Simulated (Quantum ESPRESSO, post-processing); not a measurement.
# 1T-PtTe2, 1 layer: a series in biaxial strain, part 2 of 2

What law, if any, do the results for 1T-PtTe2, 1 layer follow against biaxial strain?

Quantum ESPRESSO 7.5; plane-wave DFT, PBE, GBRV ultrasoft pseudopotentials.

So far. Step 9 (Relaxing the ions, -3 %): The relaxation lowers the energy by 17 meV an atom. Step 12 (Relaxation with pw.x, 3 %): The relaxation lowers the energy by 12 meV an atom.

### 14. Self-consistent run, 3 %

Level of this step: plane-wave DFT, PBE, PseudoDojo fully relativistic norm-conserving pseudopotentials (Quantum ESPRESSO 7.5).

File m7.soc.in:

```
&control
  prefix = 'm7.soc'
  outdir = './out'
  pseudo_dir = './pseudo'
  calculation = 'scf'
  tprnfor = .true.
/
&system
  ibrav = 0
  nat = 3
  ntyp = 2
  ecutwfc = 76
  ecutrho = 304
  occupations = 'smearing'
  smearing = 'fd'
  degauss = 0.002
  noncolin = .true.
  lspinorb = .true.
  nbnd = 56
/
&electrons
  conv_thr = 1e-07
  mixing_beta = 0.4
  electron_maxstep = 120
  mixing_mode = 'plain'
/
ATOMIC_SPECIES
  Te  127.6000  Te.dojo-fr-pbe-0.4-standard.upf
  Pt  195.0840  Pt.dojo-fr-pbe-0.4-standard.upf
CELL_PARAMETERS angstrom
  4.15543848385000 0.00000000000000 0.00000000000000
  -2.07771924244000 3.59871529123000 0.00000000000000
  0.00000000000000 0.00000000000000 17.44832677600000
ATOMIC_POSITIONS crystal
  Te  0.666666666700 0.333333333300 0.423442874000
  Pt  0.000000000000 0.000000000000 0.500000000000
  Te  0.333333333300 0.666666666700 0.576557126000
K_POINTS automatic
  6 6 1 0 0 0
```

On the command line:

```
> OMP_NUM_THREADS=1 mpirun -n 4 pw.x -nk 2 -in m7.soc.in > m7.soc.out
```

The job ended after 91 s (4 MPI ranks of Arm Neoverse V2, shared host; peak memory 1.3 GiB; 6.1 min of CPU time).

Numbers from this step:

- free energy: -9264.6329 eV
- Fermi energy: 0.8535 eV
- valence top, on the run's zero: 0.5046 eV
- conduction bottom, on the run's zero: 1.251 eV
- gap by band count: 0.7468 eV

### 15. Relaxing the ions, 4 %

Level of this step: plane-wave DFT, PBE, GBRV ultrasoft pseudopotentials (Quantum ESPRESSO 7.5).

File m8.relax.in:

```
&control
  prefix = 'm8.relax'
  outdir = './out'
  pseudo_dir = './pseudo'
  nstep = 40
  forc_conv_thr = 0.0003
  calculation = 'relax'
  tstress = .true.
/
&system
  ibrav = 0
  nat = 3
  ntyp = 2
  ecutwfc = 50
  ecutrho = 250
  occupations = 'smearing'
  smearing = 'fd'
  degauss = 0.002
/
&electrons
  conv_thr = 1e-09
  mixing_beta = 0.4
  electron_maxstep = 120
  mixing_mode = 'plain'
/
&ions
/
ATOMIC_SPECIES
  Te  127.6000  te_pbe_v1.uspp.F.UPF
  Pt  195.0840  pt_pbe_v1.4.uspp.F.UPF
CELL_PARAMETERS angstrom
  4.19578254680000 0.00000000000000 0.00000000000000
  -2.09789127392000 3.63365427464000 0.00000000000000
  0.00000000000000 0.00000000000000 17.44832677600000
ATOMIC_POSITIONS crystal
  Te  0.666666666700 0.333333333300 0.419889915500
  Pt  0.000000000000 0.000000000000 0.500000000000
  Te  0.333333333300 0.666666666700 0.580110084500
K_POINTS automatic
  12 12 1 0 0 0
```

On the command line:

```
> OMP_NUM_THREADS=1 mpirun -n 4 pw.x -nk 4 -in m8.relax.in > m8.relax.out
```

Run time: 1.7 min. Hardware: 4 MPI ranks; peak memory 0.81 GiB.

Relaxation path:

| step | energy less that of the first step (eV) | largest force (eV/Å) |
| --- | --- | --- |
| 1 | 0.0000 | 0.7237 |
| 2 | -0.0197 | 0.6001 |
| 3 | -0.0371 | 0.4600 |
| 4 | -0.0544 | 0.2422 |
| 5 | -0.0608 | 0.0104 |
| 6 | -0.0608 | 0.0002 |

The atoms that moved most (Å):

| atom | dx | dy | dz | length |
| --- | --- | --- | --- | --- |
| Te1 | 0.000 | 0.000 | 0.082 | 0.082 |
| Te3 | 0.000 | 0.000 | -0.082 | 0.082 |

Final coordinates:

```xyz
3
Lattice="4.1958 0.0000 0.0000 -2.0979 3.6337 0.0000 0.0000 0.0000 17.4483" Properties=species:S:1:pos:R:3
Te    2.0979    1.2112    7.4084
Pt    0.0000    0.0000    8.7242
Te    0.0000    2.4224   10.0399
```

The relaxation lowers the energy by 20 meV an atom.

Numbers from this step:

| Quantity | Value |
| --- | --- |
| free energy | -3588.5866 eV |
| Fermi energy | -0.2674 eV |

### 16. Self-consistent run, 4 %

File m8.scf.in:

```
&control
  prefix = 'm8.scf'
  outdir = './out'
  pseudo_dir = './pseudo'
  calculation = 'scf'
  tprnfor = .true.
/
&system
  ibrav = 0
  nat = 3
  ntyp = 2
  ecutwfc = 40
  ecutrho = 200
  occupations = 'smearing'
  smearing = 'fd'
  degauss = 0.002
  nbnd = 18
/
&electrons
  conv_thr = 1e-09
  mixing_beta = 0.4
  electron_maxstep = 120
  mixing_mode = 'plain'
/
ATOMIC_SPECIES
  Te  127.6000  te_pbe_v1.uspp.F.UPF
  Pt  195.0840  pt_pbe_v1.4.uspp.F.UPF
CELL_PARAMETERS angstrom
  4.19578254680000 0.00000000000000 0.00000000000000
  -2.09789127392000 3.63365427464000 0.00000000000000
  0.00000000000000 0.00000000000000 17.44832677600000
ATOMIC_POSITIONS crystal
  Te  0.666666666700 0.333333333300 0.424592181100
  Pt  0.000000000000 0.000000000000 0.500000000000
  Te  0.333333333300 0.666666666700 0.575407818900
K_POINTS automatic
  12 12 1 0 0 0
```

On the command line:

```
> OMP_NUM_THREADS=1 mpirun -n 4 pw.x -nk 4 -in m8.scf.in > m8.scf.out
```

The job ended after 13 s (4 MPI ranks; peak memory 0.64 GiB).

Numbers from this step:

```
free energy                          : -3588.5668 eV
Fermi energy                         : -0.2672 eV
valence top, on the run's zero       : -0.6002 eV
conduction bottom, on the run's zero : 0.04658 eV
gap by band count                    : 0.6468 eV
```

### 17. SCF with pw.x, 4 %

Level of this step: plane-wave DFT, PBE, PseudoDojo fully relativistic norm-conserving pseudopotentials (Quantum ESPRESSO 7.5).

m8.soc.in is the input of step 16 with these lines changed:

```diff
@@ -1,3 +1,3 @@
 &control
-  prefix = 'm8.scf'
+  prefix = 'm8.soc'
   outdir = './out'
@@ -11,4 +11,4 @@
   ntyp = 2
-  ecutwfc = 40
-  ecutrho = 200
+  ecutwfc = 76
+  ecutrho = 304
   occupations = 'smearing'
@@ -16,6 +16,8 @@
   degauss = 0.002
-  nbnd = 18
+  noncolin = .true.
+  lspinorb = .true.
+  nbnd = 56
 /
 &electrons
-  conv_thr = 1e-09
+  conv_thr = 1e-07
   mixing_beta = 0.4
@@ -25,4 +27,4 @@
 ATOMIC_SPECIES
-  Te  127.6000  te_pbe_v1.uspp.F.UPF
-  Pt  195.0840  pt_pbe_v1.4.uspp.F.UPF
+  Te  127.6000  Te.dojo-fr-pbe-0.4-standard.upf
+  Pt  195.0840  Pt.dojo-fr-pbe-0.4-standard.upf
 CELL_PARAMETERS angstrom
@@ -36,2 +38,2 @@
 K_POINTS automatic
-  12 12 1 0 0 0
+  6 6 1 0 0 0
```

On the command line:

```
> OMP_NUM_THREADS=1 mpirun -n 4 pw.x -nk 2 -in m8.soc.in > m8.soc.out
```

The job ended after 88 s (4 MPI ranks; peak memory 1.3 GiB; 5.9 min of CPU time).

This step gave:

| Quantity | Value |
| --- | --- |
| free energy | -9264.5892 eV |
| Fermi energy | 0.7051 eV |
| valence top, on the run's zero | 0.3335 eV |
| conduction bottom, on the run's zero | 1.122 eV |
| gap by band count | 0.7889 eV |

### 18. The series side by side

The series in one table, energies over the lowest:

| biaxial strain | energy (eV) | gap along the path (eV) | upper vacuum level over the valence top of the mesh (eV) | lower vacuum level over that top (eV) | gap with spin-orbit coupling (eV) |
| --- | --- | --- | --- | --- | --- |
| -4 % | 0.1208 | 0.2241 | 4.38 | 4.38 | -0.1532 |
| -3 % | 0.0677 | 0.3774 | 4.497 | 4.497 | -0.0005485 |
| -2 % | 0.0301 | 0.5199 | 4.608 | 4.608 | 0.1427 |
| -1 % | 0.0077 | 0.6524 | 4.711 | 4.711 | 0.276 |
| 0 % | 0.0000 | 0.7644 | 4.808 | 4.808 | 0.3988 |
| 1 % | 0.0066 | 0.81 | 4.898 | 4.898 | 0.4635 |
| 2 % | 0.0269 | 0.7935 | 4.931 | 4.931 | 0.5057 |
| 3 % | 0.0602 | 0.7106 | 4.889 | 4.889 | 0.5365 |
| 4 % | 0.1059 | 0.6278 | 4.852 | 4.853 | 0.5604 |

### 19. By hand

A parabola through the energies within ±2 % has E = 71.24 eV × ε² -0.077 eV × ε; for the curvature, over A = 14.096 Å² this is 71.24 × 1/14.096 × 16.02 = 81 N/m.

### 20. Summary of results

```json
{
 "C11 + C12": "81 N/m",
 "gap along the path, at -4 % and at 4 %": "0.22, 0.63 eV",
 "upper vacuum level over the valence top of the mesh, at -4 % and at 4 %": "4.38, 4.85 eV",
 "lower vacuum level over that top, at -4 % and at 4 %": "4.38, 4.85 eV",
 "gap with spin-orbit coupling, at -4 % and at 4 %": "-0.153, 0.56 eV"
}
```

**Reading.** The series holds 9 members; C11 + C12: 81 N/m (PBE, GBRV ultrasoft). The energy is lowest near zero strain. From -4 % to 4 % the gap along the path goes from 0.22 to 0.63 eV by way of 0.81 at 1 %. From -4 % to 4 % the upper vacuum level over the valence top of the mesh goes from 4.38 to 4.85 eV by way of 4.93 at 2 %. From -4 % to 4 % the lower vacuum level over that top goes from 4.38 to 4.85 eV by way of 4.93 at 2 %. From -4 % to 4 % the gap with spin-orbit coupling rises from -0.153 to 0.56 eV. Semilocal gaps are too small; the 1×1 cell can't ripple over many cells under compression as a free sheet would.

[Logs are printed without paths, hosts, clocks, repeated set-up lines and the standing remarks that a program may print on its own settings, such as how far it seeks lower states.]

[Hosts, paths, dates, database ids (printed as entryN), source tags and the programs' standing remarks are cut or masked in the printed files.]

[Maps of the electrostatic potential energy from the unnamed code leave out the sawtooth potential of an applied field or a dipole correction, so their vacuum need not be flat; planar profiles and work functions include it.]
